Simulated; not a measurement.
# Zn (P6_3/mmc, 2 atoms in the cell): modes against biaxial strain in the (0001) plane, that of a and b

Aim: how do the optical modes of Zn (P6_3/mmc, 2 atoms in the cell) shift and split under this strain?

Main program and level: unnamed code; DFT LDA, scalar-relativistic, plane waves, PAW; PAW set soft_1.

The database entry behind the starting cell differs from later determinations by our own check (about 0.3 % long), so it need not match the best structure at ambient conditions.

### 1. The starting structure

The structure is hexagonal, space group P6_3/mmc (No. 194). Conventional cell: a = 2.670 Å, b = 2.670 Å, c = 4.966 Å, α = 90.00°, β = 90.00°, γ = 120.00°. Nearest to Zn lie 12 Zn at 2.67 to 2.92 Å.

### 2. A rough relaxation first

The start is far from rest, so a relaxation with loose tolerances brings it close first.

Contents of input.yaml:

```yaml
crystal:
  lattice:
    - [2.67, 0.0, 0.0]
    - [-1.335, 2.3122878281, 0.0]
    - [0.0, 0.0, 4.966]
  atoms:
    - { symbol: Zn, position: [0.33333333, 0.66666667, 0.25] }
    - { symbol: Zn, position: [0.66666667, 0.33333333, 0.75] }
kpoints:
  mp_grid: { grid: [9, 9, 4] }
hamiltonian:
  xc: lda
  pseudopotentials: { kind: paw, paw: { folder: soft_1 }, xc_functional: pbe }
scf:
  occupations: { method: gaussian, width: 0.1 }
output:
  forces: true
  stress: true
  eigenvalues: true
relax:
  adjacent_minimum: "off"
  f_tol: 0.05
  max_steps: 80
  cell: { stress_tol: 0.5 }
```

Command:

```bash
$ dft run input.yaml --threads 4 --pin off --max-ram 10240MiB --backend cpu --events-out ev --progress --plain --runs-dir out
```

Numbers of over 12 decimals in the logs are rounded to 6 here.

What it wrote:

```text
The last accepted step is kept in <dir> (removed where the run ends without a failure and the disk answers)
Engine: dft, aarch64-unknown-linux-gnu
Pseudopotentials: kind: paw
Pseudopotential: Zn, paw, valence charge 12, recommended cutoff 420 eV (normal), soft_1/Zn.paw
Functional definition: SPW92
  exchange = slater_x
  correlation = pw_c
Crystal: 2 atoms, lattice volume = 30.659 Å³
[...]
--- Relaxed structure (4 steps of the walk, 3 accepted, 1 SCFs on fresh bases) ---
  F+E_penalty+E_count = -6492.49736512 eV   max|allowed force component| = 2.776e-16 eV/Å   (the final SCF, on the basis selected at the relaxed cell)
  cell:  # Å, volume = 26.9612 Å³
    - [2.596892, 0, 0]
    - [-1.298446, 2.248974, 0]
    - [0, 0, 4.616377]
  atoms:
    - { symbol: Zn, position: [0.333333, 0.666667, 0.250000] }
    - { symbol: Zn, position: [0.666667, 0.333333, 0.750000] }
[key lines of the parts left out:]
SCF converged after 6 iterations
Free energy (F): -6492.497365 eV
Fermi energy:    12.590174 eV
P = ⅓ Tr σ = -0.3264 GPa (-3.264 kbar)
```

Run time: 1.7 s. Hardware: 4 threads of Arm Neoverse V2, shared host; peak memory 0.29 GiB; 5.5 s of CPU time.

The steps of the relaxation:

```csv
step,energy less that of the first step (eV),largest force component (eV/Å),pressure (GPa),volume (Å³)
1,0.0000,0.0000,-8.97,30.66
2,-0.1227,0.0000,-2.78,27.71
3,-0.1211,0.0000,3.89,25.93
4,-0.1347,0.0000,-0.33,26.96
5*,-0.1335,0.0000,-0.33,26.96
```

Relaxation steps marked * repeat the geometry before them on a plane-wave basis chosen anew for their cell, so energy and pressure can jump there. Relaxation step 3 was tried and not accepted.

Forces are held to the 24 operations that the run works with; a distortion that breaks them can't arise in this run.

```csv
"conventional cell, symmetrised",before,after,change
a (Å),2.670,2.597,-2.7 %
b (Å),2.670,2.597,-2.7 %
c (Å),4.966,4.616,-7.0 %
volume (Å³/atom),15.33,13.48,-12.1 %
```

Final coordinates:

```xyz
2
Lattice="2.5969 0.0000 0.0000 -1.2984 2.2490 0.0000 0.0000 0.0000 4.6164" Properties=species:S:1:pos:R:3 pbc="T T T"
Zn    0.0000    1.4993    1.1541
Zn    1.2984    0.7497    3.4623
```

This step gave:

* pressure: -0.3264 GPa
* volume per atom: 13.48 Å³
* gap on the k-mesh: 0 eV

In this step the volume went from 15.33 to 13.48 Å³/atom.

### 3. Relaxation

Harmonic phonons are second derivatives at a point where the forces vanish, and they are wanted at zero stress, so atoms and cell are relaxed first.

input.yaml, the sections that differ from step 2:

```yaml
crystal:
  lattice:
    - [2.596891558, 0.0, 0.0]
    - [-1.298445779, 2.2489740601, 0.0]
    - [0.0, 0.0, 4.616376876]
  atoms:
    - { symbol: Zn, position: [0.3333333333, 0.6666666667, 0.25] }
    - { symbol: Zn, position: [0.6666666667, 0.3333333333, 0.75] }
kpoints:
  mp_grid: { grid: [18, 18, 10] }
output:
  forces: true
  stress: true
  eigenvalues: true
  write_density: true
  write_potential: true
  elf: true
  volumetric_format: npy
relax:
  adjacent_minimum: "off"
  f_tol: 0.005
  max_steps: 80
  cell: { stress_tol: 0.05 }
# hamiltonian, scf: as in step 2
```

What it wrote:

```text
[...]
Crystal: 2 atoms, lattice volume = 26.961 Å³
Basis set: ecut = 420 eV, 537 PW (Γ)
Bands: 16, of which v1, the nominal top of the filled ones, is band 12 counted from 1 (11 counted from 0)
Symmetry: 24 space group operations
[...]
k-points: 222 of 3240
[...]
SCF iter   1: F=—  HF=-6492.847494 eV  |F-HF|=—  |Δ(HF+E_count)|=         —  Δρ=7.36e-2  dr2=1.06e0  ethr=3.10e-3  ⟨swp⟩=5.9  Hψ=21332  notcnv=0
[...]
SCF iter   7: F=-6492.517365 eV  HF=-6492.517365 eV  |F-HF|=3.96e-10  |Δ(HF+E_count)|=   1.17e-7  Δρ=2.57e-6  dr2=8.17e-10  ethr=4.17e-10  ⟨swp⟩=10.2  Hψ=27584  notcnv=0
SCF 1 converged in 7 iterations: F = -6492.517365 eV  dr2 = 8.17e-10
[...]
relax step   1: F+E_penalty+E_count = -6492.51736492 eV  Δ(F+E_penalty+E_count) = +0.000e0 eV  max|allowed force component| = 2.961e-16 eV/Å  Δτ_max = 0.0000 Å  P = -0.274 GPa  Ω = 26.961 Å³  (7 SCF iters, dr2 threshold 1.00e-7 eV, accepted)
Crystal: 2 atoms, lattice volume = 26.942 Å³
[...]
SCF iter   4: F=-6492.517904 eV  HF=-6492.517904 eV  |F-HF|=7.28e-11  |Δ(HF+E_count)|=   2.77e-7  Δρ=7.73e-6  dr2=6.11e-9  ethr=8.33e-10  ⟨swp⟩=7.1  Hψ=24742  notcnv=0
SCF 2 converged in 4 iterations: F = -6492.517904 eV  dr2 = 6.11e-9
relax step   2: F+E_penalty+E_count = -6492.51790405 eV  Δ(F+E_penalty+E_count) = -5.391e-4 eV  max|allowed force component| = 1.850e-16 eV/Å  Δτ_max = 0.0000 Å  P = -0.113 GPa  Ω = 26.942 Å³  energy of the carried Pulay correction = +1.335e-5 eV  (4 SCF iters, dr2 threshold 2.00e-7 eV, accepted)
Crystal: 2 atoms, lattice volume = 26.959 Å³
[...]
SCF iter   4: F=-6492.518753 eV  HF=-6492.518753 eV  |F-HF|=7.14e-9  |Δ(HF+E_count)|=   1.03e-7  Δρ=1.15e-5  dr2=1.43e-8  ethr=8.33e-10  ⟨swp⟩=9.3  Hψ=28869  notcnv=0
SCF 3 converged in 4 iterations: F = -6492.518753 eV  dr2 = 1.43e-8
relax step   3: F+E_penalty+E_count = -6492.51875291 eV  Δ(F+E_penalty+E_count) = -8.489e-4 eV  max|allowed force component| = 9.252e-18 eV/Å  Δτ_max = 0.0000 Å  P = -0.063 GPa  Ω = 26.959 Å³  energy of the carried Pulay correction = +1.486e-5 eV  (4 SCF iters, dr2 threshold 2.00e-7 eV, accepted)
[...]
relax step   4: F+E_penalty+E_count = -6492.52366070 eV  Δ(F+E_penalty+E_count) = -4.908e-3 eV  max|allowed force component| = 3.053e-16 eV/Å  Δτ_max = 0.0000 Å  P = +0.212 GPa  Ω = 26.993 Å³  energy of the carried Pulay correction = +3.169e-5 eV  (4 SCF iters, dr2 threshold 2.00e-7 eV, accepted)
[...]
relax step   5: F+E_penalty+E_count = -6492.53147456 eV  Δ(F+E_penalty+E_count) = -7.814e-3 eV  max|allowed force component| = 6.476e-17 eV/Å  Δτ_max = 0.0000 Å  P = +1.245 GPa  Ω = 27.078 Å³  energy of the carried Pulay correction = +8.185e-5 eV  (5 SCF iters, dr2 threshold 2.00e-7 eV, accepted)
[...]
relax step   6: F+E_penalty+E_count = -6492.53145963 eV  Δ(F+E_penalty+E_count) = +1.493e-5 eV  max|allowed force component| = 9.252e-17 eV/Å  Δτ_max = 0.0000 Å  P = -1.193 GPa  Ω = 27.663 Å³  energy of the carried Pulay correction = -1.504e-4 eV  (5 SCF iters, dr2 threshold 2.00e-7 eV, accepted)
[...]
relax step   7: F+E_penalty+E_count = -6492.53278438 eV  Δ(F+E_penalty+E_count) = -1.325e-3 eV  max|allowed force component| = 1.110e-16 eV/Å  Δτ_max = 0.0000 Å  P = -0.008 GPa  Ω = 27.326 Å³  energy of the carried Pulay correction = -2.655e-5 eV  (5 SCF iters, dr2 threshold 2.00e-7 eV, accepted)
[...]
relax step   8: F+E_penalty+E_count = -6492.53279310 eV  Δ(F+E_penalty+E_count) = -8.724e-6 eV  max|allowed force component| = 4.626e-17 eV/Å  Δτ_max = 0.0000 Å  P = +0.004 GPa  Ω = 27.336 Å³  energy of the carried Pulay correction = -2.776e-5 eV  (4 SCF iters, dr2 threshold 1.91e-8 eV, accepted)
[...]
SCF iter   5: F=-6492.532770 eV  HF=-6492.532770 eV  |F-HF|=5.46e-12  |Δ(HF+E_count)|=  7.28e-11  Δρ=4.98e-7  dr2=1.40e-11  ethr=1.00e-12  ⟨swp⟩=6.5  Hψ=18735  notcnv=0
SCF 9 converged in 5 iterations: F = -6492.532770 eV  dr2 = 1.40e-11
relax step   9: F+E_penalty+E_count = -6492.53276993 eV  Δ(F+E_penalty+E_count) = +2.317e-5 eV  max|allowed force component| = 3.701e-17 eV/Å  Δτ_max = 0.0000 Å  P = +0.012 GPa  Ω = 27.336 Å³  stress off target by 2.23e-2 GPa  SCF on the basis re-selected at this cell (its energy is not comparable with the rows above)  (5 SCF iters)
[...]
SCF converged after 5 iterations
Free energy (F): -6492.532770 eV
[...]
Internal energy: -6492.531672 eV  (E = F + TS)
E sigma→0 (E₀):  -6492.532221 eV
Entropy (-TS):   -0.001098 eV (-0.549 meV/atom)
Fermi energy:    12.242334 eV
[...]
--- Stress (GPa, compression-positive) ---
        0.022285       0.000000       0.000000
        0.000000       0.022285      -0.000000
        0.000000      -0.000000      -0.009514
  P = ⅓ Tr σ = 0.0117 GPa (0.117 kbar)
--- Band table (eV; the first three rows and the last of 222) ---
  k-point 0: bands = [... 8 lower, 4.7361, 4.9634, 4.9634, 7.9892, 8.9824, 25.8204, 29.8160, 31.4303]
  k-point 1: bands = [... 8 lower, 4.7435, 4.9593, 4.9593, 7.1428, 9.9698, 24.7216, 30.9544, 31.4942]
  k-point 2: bands = [... 8 lower, 4.7643, 4.9471, 4.9471, 6.0937, 11.4493, 22.7502, 31.6828, 31.6828]
  k-point 221: bands = [... 8 lower, 4.9389, 4.9389, 13.3250, 13.3250, 14.2192, 14.2192, 14.9235, 14.9235]
--- Relaxed structure (8 steps of the walk, 8 accepted, 1 SCFs on fresh bases) ---
[...]
cell:  # Å, volume = 27.3364 Å³
    - [2.550797, 0, 0]
    - [-1.275399, 2.209055, 1.3791185841133416e-18]
    - [0, 2.830860192614977e-18, 4.851305]
  atoms:
    - { symbol: Zn, position: [0.333333, 0.666667, 0.25] }
    - { symbol: Zn, position: [0.666667, 0.333333, 0.750000] }
```

Elapsed: 11 s, on 4 threads; peak memory 0.39 GiB.

The steps of the relaxation:

```csv
step,energy less that of the first step (eV),largest force component (eV/Å),pressure (GPa),volume (Å³)
1,0.0000,0.0000,-0.27,26.96
2,-0.0005,0.0000,-0.11,26.94
3,-0.0014,0.0000,-0.06,26.96
4,-0.0063,0.0000,0.21,26.99
5,-0.0141,0.0000,1.25,27.08
6,-0.0141,0.0000,-1.19,27.66
7,-0.0154,0.0000,-0.01,27.33
8,-0.0154,0.0000,0.00,27.34
9*,-0.0154,0.0000,0.01,27.34
```

Relaxation steps marked * repeat the geometry before them on a plane-wave basis chosen anew for their cell, so energy and pressure can jump there.

The run keeps the 24 symmetry operations that it works with, so distortions that break them were not tested.

```csv
"conventional cell, symmetrised",before,after,change
a (Å),2.597,2.551,-1.8 %
b (Å),2.597,2.551,-1.8 %
c (Å),4.616,4.851,+5.1 %
volume (Å³/atom),13.48,13.67,+1.4 %
```

The relaxed structure:

```xyz
2
Lattice="2.5508 0.0000 0.0000 -1.2754 2.2091 0.0000 0.0000 0.0000 4.8513" Properties=species:S:1:pos:R:3 pbc="T T T"
Zn    0.0000    1.4727    1.2128
Zn    1.2754    0.7364    3.6385
```

This step gave:

| Item | Value |
| --- | --- |
| pressure | 0.01169 GPa |
| volume per atom | 13.67 Å³ |

ELF in the ac plane at fractional y = 0.333, with atoms of Zn within 0.2 Å of it. It is the smooth field of the valence electrons, not physical close to the nuclei.

Ten even steps from '0' (0.00) to '9' (0.45):
```
5555544444444
4566544333344
4576443211234
4576432000013
4576431000002
4576420000002
4576420000002
4576431000012
4576443100123
4566544332334
5565544444444
5555554444444
5444555555555
5444456666665
4444456788765
4444456799865
4333445799864
4333345799864
4323345799864
4333345799864
4433446799865
4444456788865
4444456777765
5444455666665
5545555444445
```
Columns run along a (2.6 Å), rows up along c (4.9 Å). Atoms in or near the plane, at fractional coordinates: Zn at (0.67, 0.75).

Valence density in the ac plane at fractional y = 0.333, with atoms of Zn within 0.2 Å of it. It is the smooth field of the valence electrons, not physical close to the nuclei.

Values in e/Å³, 24 rows by 13 columns, each cell a mean:
```
 0  0  0  0  0  0  0  0  0  0  0  0  0
 0  0  0  0  0  0  0  1  1  1  1  0  0
 0  0  0  0  0  0  1  1  2  2  1  1  0
 0  0  0  0  0  1  1  4  8  8  5  2  1
 1  0  0  0  0  1  3  9 22 25 13  4  1
 1  0  0  0  1  1  3 14 33 37 19  5  1
 1  0  0  0  0  1  3 10 23 26 14  4  1
 0  0  0  0  0  1  1  4  8  9  5  2  1
 0  0  0  0  0  0  1  1  2  2  2  1  0
 0  0  0  0  0  0  0  1  1  1  1  0  0
 0  0  0  0  0  0  0  0  0  0  0  0  0
 0  0  0  0  0  0  0  0  0  0  0  0  0
 0  0  0  0  0  0  0  0  0  0  0  0  0
 0  0  0  0  0  0  0  0  0  0  0  0  0
 0  0  0  0  0  0  0  0  0  0  0  0  0
 0  1  1  1  0  0  0  0  0  0  0  0  0
 1  1  1  1  1  0  0  0  0  0  0  0  0
 1  1  1  1  1  1  0  0  0  0  0  0  0
 1  1  1  1  1  0  0  0  0  0  0  0  0
 0  1  1  1  0  0  0  0  0  0  0  0  0
 0  0  0  0  0  0  0  0  0  0  0  0  0
 0  0  0  0  0  0  0  0  0  0  0  0  0
 0  0  0  0  0  0  0  0  0  0  0  0  0
 0  0  0  0  0  0  0  0  0  0  0  0  0
```
Columns run along a (2.6 Å), rows up along c (4.9 Å). Atoms in or near the plane, at fractional coordinates: Zn at (0.67, 0.75).

Electrostatic potential energy in the ac plane at fractional y = 0.333, with atoms of Zn within 0.2 Å of it. With pseudopotentials it is smooth inside the atoms' cores, unlike the true potential.

Ten even steps from '_' (-55 eV) to '@' (13 eV):
```
@@@@@@@@@@@@@@@@@@@@@@@@@@
@@@@@@@@@@@@%%##****##%%@@
@@@@@@@@@@%%**++==--==**##
%%@@@@@@@@**==::....::--**
##@@@@@@%%++--________::==
##@@@@@@##++::________..==
##@@@@@@%%++::________..==
%%@@@@@@%%**--..____..--++
%%@@@@@@@@##++--::::--==##
@@@@@@@@@@@@##**++++++##%%
@@@@@@@@@@@@@@%%%%%%%%@@@@
@@@@@@@@@@@@@@@@@@@@@@@@@@
@@@@@@@@@@@@@@@@@@@@@@@@@@
@@@@@@@@@@@@@@@@@@@@@@@@@@
@@@@@@@@@@@@@@@@@@@@@@@@@@
%%%%##%%%%@@@@@@@@@@@@@@@@
%%******##%%@@@@@@@@@@@@@@
##**++++**%%@@@@@@@@@@@@%%
##++++++**##@@@@@@@@@@@@%%
##**++**##%%@@@@@@@@@@@@%%
%%######%%%%@@@@@@@@@@@@@@
@@%%%%%%@@@@@@@@@@@@@@@@@@
@@@@@@@@@@@@@@@@@@@@@@@@@@
@@@@@@@@@@@@@@@@@@@@@@@@@@
@@@@@@@@@@@@@@@@@@@@@@@@@@
```
Columns run along a (2.6 Å; values clipped at the 3rd and 97th percentile), rows up along c (4.9 Å). Atoms in or near the plane, at fractional coordinates: Zn at (0.67, 0.75).

In this step the volume went from 13.48 to 13.67 Å³/atom.

### 4. Tight relaxation

Phonons need small forces and stress, so the relaxation is finished with tight tolerances on 18×18×10 k points.

input.yaml, the sections that differ from step 3:

```yaml
crystal:
  lattice:
    - [2.5507972409, 0.0, 0.0]
    - [-1.2753986205, 2.2090552106, 0.0]
    - [0.0, 0.0, 4.8513053932]
  atoms:
    - { symbol: Zn, position: [0.3333333333, 0.6666666667, 0.25] }
    - { symbol: Zn, position: [0.6666666667, 0.3333333333, 0.75] }
scf:
  occupations: { method: methfessel_paxton, width: 0.2 }
output:
  forces: true
  stress: true
  eigenvalues: true
relax:
  adjacent_minimum: "off"
  f_tol: 0.001
  max_steps: 60
  cell: { stress_tol: 0.01 }
# kpoints, hamiltonian: as in step 3
```

What it wrote:

```text
[...]
Crystal: 2 atoms, lattice volume = 27.336 Å³
Basis set: ecut = 420 eV, 527 PW (Γ)
Bands: 16, of which v1, the nominal top of the filled ones, is band 12 counted from 1 (11 counted from 0)
Symmetry: 24 space group operations
[...]
k-points: 222 of 3240
[...]
k-point 221: bands = [... 8 lower, 4.9333, 4.9333, 13.3245, 13.3245, 14.2162, 14.2162, 14.9224, 14.9224]
--- Relaxed structure (3 steps of the walk, 3 accepted, 1 SCFs on fresh bases) ---
[...]
cell:  # Å, volume = 27.3452 Å³
    - [2.550326, 2.8862152252639463e-11, 0.0]
    - [-1.275163, 2.208647, 0.0]
    - [0.0, 0.0, 4.854661]
  atoms:
    - { symbol: Zn, position: [0.333333, 0.666667, 0.25] }
    - { symbol: Zn, position: [0.666667, 0.333333, 0.750000] }
[key lines of the parts left out:]
SCF converged after 5 iterations
Free energy (F): -6492.532180 eV
Fermi energy:    12.238050 eV
P = ⅓ Tr σ = 0.0067 GPa (0.067 kbar)
```

The job ended after 4.7 s (4 threads; peak memory 0.38 GiB; 18 s of CPU time).

Little changed from the start: no atom moved by 0.005 Å and no cell edge by 0.1 %.

Numbers from this step:

```yaml
pressure: 0.006686 GPa
```

The forces vanish by symmetry and the pressure is 0.007 GPa, within the tolerances set. The cell now holds 13.67 Å³/atom.

### 5. Zone-centre response at rest

Phonons follow from the second derivative of the energy, found here by linear response.

The modes at rest are the reference of the series.

input.yaml, the sections that differ from step 4:

```yaml
crystal:
  lattice:
    - [2.5503256208, 0.0, 0.0]
    - [-1.2751628104, 2.2086467756, 0.0]
    - [0.0, 0.0, 4.8546608673]
  atoms:
    - { symbol: Zn, position: [0.3333333333, 0.6666666667, 0.25] }
    - { symbol: Zn, position: [0.6666666667, 0.3333333333, 0.75] }
output:
  eigenvalues: true
phonons:
  method: dfpt
# kpoints, hamiltonian, scf: as in step 4
# relax: removed
```

What it wrote:

```text
zone centre: on kpoints.mp_grid the ground state, and the responses unless they are solved on pairs of k-points, stand on 546 of the mesh's 3240 k-points, reduced under 4 symmetry operations, with k and −k counted as one. Each operation leaves every solved displacement unchanged or reverses it
[...]
Crystal: 2 atoms, lattice volume = 27.345 Å³
Basis set: ecut = 420 eV, 527 PW (Γ), exchange–correlation on 36×36×72 points (8 copies of the dense FFT grid, shifted against one another)
Bands: 16, of which v1, the nominal top of the filled ones, is band 12 counted from 1 (11 counted from 0)
Symmetry: 24 space group operations
k-points: 546 of 3240 (irreducible under 4 space group operations, time reversal used)
[...]
SCF iter   1: F=—  HF=-6492.859745 eV  |F-HF|=—  |Δ(HF+E_count)|=         —  Δρ=7.34e-2  dr2=1.05e0  ethr=3.10e-3  ⟨swp⟩=5.7  Hψ=52180  notcnv=0
[...]
SCF iter   8: F=-6492.532181 eV  HF=-6492.532181 eV  |F-HF|=0.00e0  |Δ(HF+E_count)|=  2.14e-10  S|Δr|=    0.00e0  Δρ=1.43e-7  dr2=1.92e-12  ethr=1.00e-12  ⟨swp⟩=5.6  Hψ=53553  notcnv=0
SCF 1 converged in 8 iterations: F = -6492.532181 eV  dr2 = 1.92e-12
[...]
DFPT response loops at Γ: preconditioner auto → Kerker (q_TF=auto, 2.670 Å⁻¹) (partly filled bands, converged f_vac=0.000); β = 1.00, the filter's whole step (`scf.mixing.beta` (0.50) is not read by the response loops under this deck's `scf.mixing.preconditioner`; to damp them name `kerker` or `kerker_dos`, under which they read `scf.mixing.beta`, and type it under 1.00, their step now; both keys bind the ground state too); Broyden in place of MSR1
SCF converged after 8 iterations
[...]
Free energy (F): -6492.532181 eV
[...]
Internal energy: -6492.532565 eV  (E = F + TS)
E sigma→0 (E₀):  -6492.532277 eV
Entropy (-TS):   0.000385 eV (0.192 meV/atom)
Fermi energy:    12.238050 eV
[...]
--- Band table (eV; the first three rows and the last of 546) ---
  k-point 0: bands = [... 8 lower, 4.7322, 4.9584, 4.9584, 7.9816, 8.9664, 25.7818, 29.7827, 31.4401]
  k-point 1: bands = [... 8 lower, 4.7396, 4.9543, 4.9543, 7.1343, 9.9547, 24.6860, 30.9204, 31.5039]
  k-point 2: bands = [... 8 lower, 4.7602, 4.9421, 4.9421, 6.0863, 11.4327, 22.7180, 31.6923, 31.6923]
  k-point 545: bands = [... 8 lower, 5.0112, 5.0112, 9.4044, 9.4044, 16.6186, 16.6186, 18.2915, 18.2915]
--- Phonons (Γ-DFPT): 2 representative perturbations + reference, on 546 of 3240 k-points (Σ response iterations 7) ---
  k mesh reduced under 4 symmetry operations, with k and −k counted as one. Each operation leaves every solved displacement unchanged or reverses it
  ASR residual: 5.718e-5 → 0.000e0 eV/Å²; symmetrization residual: 1.759e-13 eV/Å²
  ASR residual per site (eV/Å²): 5.72e-5 5.72e-5
  Γ frequencies (cm⁻¹): 0.00 0.00 0.00 74.76 74.76 141.67
  non-analytic LO–TO correction: not included (Born effective charges unavailable; polar crystals: no LO–TO splitting at Γ)
```

Elapsed: 15 s, on 4 threads; peak memory 1.1 GiB; 54 s of CPU time.

This step gave:

* sum-rule residual before enforcement: 5.72e-5 eV/Å²
* point group: 6/mmm
* highest optical mode at the zone centre (no LO-TO term): 141.7 cm⁻¹
* lowest optical zone-centre mode: 74.76 cm⁻¹

Patterns of degenerate modes are one choice out of their space. Modes at Γ:

```csv
mode,frequency (cm⁻¹),symmetry
1,0.0,acoustic
2,0.0,acoustic
3,0.0,acoustic
4,74.8,E2g
5,74.8,E2g
6,141.7,B1g
```

Displacements in mode 5 (74.8 cm⁻¹), the largest set to 1:
```
Zn1  0.00 -1.00  0.00
Zn2  0.00  1.00  0.00
```

Displacements in mode 6 (141.7 cm⁻¹), the largest set to 1:
```
Zn1  0.00  0.00  1.00
Zn2  0.00  0.00 -1.00
```

Before it was imposed, the acoustic sum rule was missed by 5.7e-5 eV/Å². Small misses are needed for a sound result but don't prove that mesh and cutoff are converged. The lowest optical mode is real, 74.8 cm⁻¹.

(Continued in part 2 of 2.)

[Logs are printed without paths, hosts, clocks, repeated set-up lines and the standing remarks that a program may print on its own settings, such as how far it seeks lower states.]

[Hosts, paths, dates, database ids (printed as entryN), source tags and the programs' standing remarks are cut or masked in the printed files.]
